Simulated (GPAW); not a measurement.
# Work function of 1T-FeI2 monolayer at several levels, part 2 of 2

How far do functional and basis move the work function of 1T-FeI2 monolayer?

GPAW 26.7.0; GPAW, PAW setups; layer in a repeated cell with vacuum, relaxation of atoms and in-plane cell (the session's first sound run).

So far, upper work function (eV): step 3 (plane waves, PBE) 4.94; step 5 (OptPBE vdW: xc = "optPBE-vdW", GPAW, PAW setups, GPAW) 5.23; step 6 (self-consistent run: xc = "vdW-DF2", GPAW, PAW setups, GPAW) 5.49; step 7 (self-consistent run: xc = "revPBE") 4.84; step 8 (self-consistent run: xc = "LDA") 5.20.

### 9. Real-space grid: mode = "fd"

A real-space grid is a second complete basis, so it checks the plane-wave result.

Contents of run.py:

```python
import json
import numpy as np
from ase import Atoms
from gpaw import GPAW

slab = Atoms(
    ['I', 'Fe', 'I'],
    positions=[
        [2.01620, 1.16406, 7.00000],
        [-0.00000, -0.00000, 8.61378],
        [-0.00000, 2.32810, 10.22756]],
    cell=[[4.03239, 0.0, 0.0], [-2.0162, 3.49215, 0.0], [0.0, 0.0, 17.2276]],
    pbc=[True, True, False],
    magmoms=[0.0, 4.0, 0.0])

slab.calc = GPAW(mode='fd', h=0.18, xc='PBE', kpts={'size': (9, 9, 1), 'gamma': True},
                 occupations={'name': 'fermi-dirac', 'width': 0.05}, nbands='160%',
                 convergence={'density': 1e-05}, maxiter=200,
                 poissonsolver={'dipolelayer': 'xy'},
                 symmetry={'tolerance': 1e-3}, txt='slab.txt')
result = {}
energy = slab.get_potential_energy()
fermi = slab.calc.get_fermi_level()
v = slab.calc.get_electrostatic_potential().mean((0, 1)) - fermi
n = slab.calc.get_pseudo_density().mean((0, 1))
L = slab.cell[2, 2]
z = np.arange(len(v)) * L / len(v)
low, high = slab.positions[:, 2].min(), slab.positions[:, 2].max()
below, above = np.interp([low - 4.8, high + 4.8], z, v)
slopes = [np.interp(x, z, np.gradient(v, z)) for x in (low - 4.8, high + 4.8)]
eps = np.array([[slab.calc.get_eigenvalues(k, s) for k in range(len(slab.calc.get_ibz_k_points()))]
                for s in range(slab.calc.get_number_of_spins())]) - fermi
top, bottom = eps[eps < 0].max(), eps[eps > 0].min()
dipole = slab.get_dipole_moment()[2]
print(f'energy {energy:.4f} eV, Fermi level {fermi:.4f} eV, dipole {dipole:.5f} e A')
print(f'potential 4.8 A off the faces, from the Fermi level: lower {below:.4f} eV, upper {above:.4f} eV')
print(f'slope of the potential there: lower {slopes[0]:.5f}, upper {slopes[1]:.5f} eV/A')
print(f'nearest levels on the mesh: {top:.4f} and {bottom:.4f} eV')
print('magnetic moment', round(slab.get_magnetic_moment(), 3))
result.update(energy=energy, fermi=fermi, dipole=dipole, below=below, above=above, slopes=slopes, edges=[top, bottom],
              z=z.tolist(), v=v.tolist(), n=n.tolist(), positions=slab.positions.tolist(),
              forces=slab.get_forces(apply_constraint=False).tolist(), moments=slab.get_magnetic_moments().tolist())
json.dump(result, open('result.json', 'w'))
```

Launch:

```console
OMP_NUM_THREADS=1 OPENBLAS_NUM_THREADS=1 python run.py
```

It took 2.4 min on 1 thread of INTEL XEON PLATINUM 8581C at 2.10GHz (Emerald Rapids), shared host; peak memory 0.61 GiB.

Numbers from this step:

| Quantity | Value |
| --- | --- |
| dipole along the normal | -4.98e-4 e·Å |
| levels nearest the Fermi level on the mesh | -0.02878, 0.009104 eV from the Fermi level |
| upper work function | 4.946 eV |
| lower work function | 4.940 eV |
| site moments | 0.1313, 3.315, 0.1313 μB |
| sum of the site moments | 3.577 μB |

Table of electrostatic potential energy of an electron (without an applied field's), less the Fermi level, planar mean by z:

z (Å), electrostatic potential energy of an electron (without an applied field's), less the Fermi level, planar mean (eV) and a bar from the least value:
```
      0.0        4.9 ##############################
      0.5        4.9 ##############################
      1.0        4.9 ##############################
      1.5        4.9 ##############################
      2.0        4.9 ##############################
      2.5        4.9 ##############################
      3.0        4.9 ##############################
      3.5        4.9 ##############################
      4.0        4.9 ##############################
      4.5        4.9 ##############################
      5.0        4.8 ##############################
      5.5        4.3 #############################
      6.0        2.0 ##########################
      6.5       -6.0 ##############
      7.0      -15.8 
      7.5       -7.3 ############
      8.0       -2.8 ###################
      8.5       -7.4 ############
      9.0       -4.6 ################
      9.5       -3.7 #################
     10.0      -13.3 ####
     10.5      -11.8 ######
     11.0       -0.6 ######################
     11.5        3.6 ############################
     12.0        4.6 ##############################
     12.5        4.9 ##############################
     13.0        4.9 ##############################
     13.5        4.9 ##############################
     14.0        4.9 ##############################
     14.5        4.9 ##############################
     15.0        4.9 ##############################
     15.5        4.9 ##############################
     16.0        4.9 ##############################
     16.5        4.9 ##############################
     17.0        4.9 ##############################
```

The upper face's work function is 4.946 eV, against 4.942 eV in the first plane-wave PBE run at this geometry.

### 10. Atomic orbitals: mode = "lcao"

Atom-centred orbitals end a few angstrom from the surface, which tests how much the density's tail matters.

Changes to run.py since step 9:

```diff
@@ -15,4 +15,4 @@
 
-slab.calc = GPAW(mode='fd', h=0.18, xc='PBE', kpts={'size': (9, 9, 1), 'gamma': True},
-                 occupations={'name': 'fermi-dirac', 'width': 0.05}, nbands='160%',
+slab.calc = GPAW(mode='lcao', basis='dzp', h=0.18, xc='PBE', kpts={'size': (9, 9, 1), 'gamma': True},
+                 occupations={'name': 'fermi-dirac', 'width': 0.05}, nbands='120%',
                  convergence={'density': 1e-05}, maxiter=200,
```

Elapsed: 39 s, on 1 thread; peak memory 0.29 GiB.

This step gave:

```yaml
dipole_along_the_normal: -4.97e-4 e·Å
levels_nearest_the_fermi_level_on_the_mesh: -0.003797, 0.02112 eV from the Fermi level
upper_work_function: 4.879 eV
lower_work_function: 4.873 eV
site_moments: 0.1225, 3.302, 0.1225 μB
sum_of_the_site_moments: 3.547 μB
```

Electrostatic potential energy of an electron (without an applied field's), less the Fermi level, planar mean against z:

z (Å), electrostatic potential energy of an electron (without an applied field's), less the Fermi level, planar mean (eV) and a bar from the least value:
```
      0.0        4.9 ##############################
      0.5        4.9 ##############################
      1.0        4.9 ##############################
      1.5        4.9 ##############################
      2.0        4.9 ##############################
      2.5        4.9 ##############################
      3.0        4.9 ##############################
      3.5        4.9 ##############################
      4.0        4.9 ##############################
      4.5        4.9 ##############################
      5.0        4.8 ##############################
      5.5        4.3 #############################
      6.0        2.0 ##########################
      6.5       -6.2 ##############
      7.0      -16.2 
      7.5       -8.0 ############
      8.0       -3.7 ##################
      8.5       -8.2 ###########
      9.0       -5.4 ###############
      9.5       -4.5 #################
     10.0      -13.9 ###
     10.5      -12.1 ######
     11.0       -0.6 ######################
     11.5        3.7 ############################
     12.0        4.7 ##############################
     12.5        4.9 ##############################
     13.0        4.9 ##############################
     13.5        4.9 ##############################
     14.0        4.9 ##############################
     14.5        4.9 ##############################
     15.0        4.9 ##############################
     15.5        4.9 ##############################
     16.0        4.9 ##############################
     16.5        4.9 ##############################
     17.0        4.9 ##############################
```

The upper face's work function is 4.879 eV, against 4.942 eV in the first plane-wave PBE run at this geometry.

### 11. Cost and result by level

Times are for 1 thread of INTEL XEON PLATINUM 8581C at 2.10GHz (Emerald Rapids), shared host. Results by setting:

```tsv
no.	run	upper work function (eV)	lower work function (eV)	time	memory (GiB)
1	pw	4.942	4.936	28 s	0.25
2	RPBE	4.844	4.837	26 s	0.25
3	optPBE vdW	5.226	5.220	40 s	0.43
4	vdW DF2	5.494	5.488	39 s	0.43
5	revPBE	4.844	4.838	26 s	0.25
6	LDA	5.195	5.189	29 s	0.24
7	fd	4.946	4.940	2.4 min	0.61
8	lcao	4.879	4.873	39 s	0.29
```

### 12. Side by side

Results and costs are gathered.

This step: comparison of work functions, dipole and cost (GPAW 26.7.0).

Ladder, by row:

```tsv
step	code	work function, upper (eV)	work function, lower (eV)	dipole (e Å)	wall time (s)	peak memory (GiB)	threads
pw	GPAW	4.942	4.936	-4.32e-4	28.07	0.25	1
RPBE	GPAW	4.844	4.837	-4.31e-4	25.66	0.25	1
optPBE-vdW	GPAW	5.226	5.22	-4.31e-4	40.13	0.43	1
vdW-DF2	GPAW	5.494	5.488	-4.31e-4	38.51	0.43	1
revPBE	GPAW	4.844	4.838	-4.31e-4	26.12	0.25	1
LDA	GPAW	5.195	5.189	-4.34e-4	28.92	0.24	1
fd	GPAW	4.946	4.94	-4.98e-4	145.1	0.61	1
lcao	GPAW	4.879	4.873	-4.97e-4	38.6	0.29	1
```

### 13. Summary of results

| Quantity | Value |
| --- | --- |
| work function, upper and lower face | 4.942 and 4.936 eV |
| dipole along the normal | -4.3e-4 e Å |

With plane waves and PBE the work function is 4.94 eV on the upper face and 4.94 eV on the lower. Over the sound runs of the table the upper face's work function spans 4.844 (RPBE) to 5.494 eV (vdW-DF2). The starting lattice was a guess from atomic radii; the relaxation moved it by 9 %. The small printed dipole stands for a step of 5.5 meV from the lower to the upper face, and the probes find 6.3 meV; values this small are near the numerical noise of both. One magnetic start was tried; another order may lie lower. The layer's cell and atoms come from the relaxation; spin-orbit coupling and temperature are left out.

[Logs are printed without paths, hosts, clocks, repeated set-up lines and the standing remarks that a program may print on its own settings, such as how far it seeks lower states.]

[Hosts, paths, dates, database ids (printed as entryN), source tags and the programs' standing remarks are cut or masked in the printed files.]
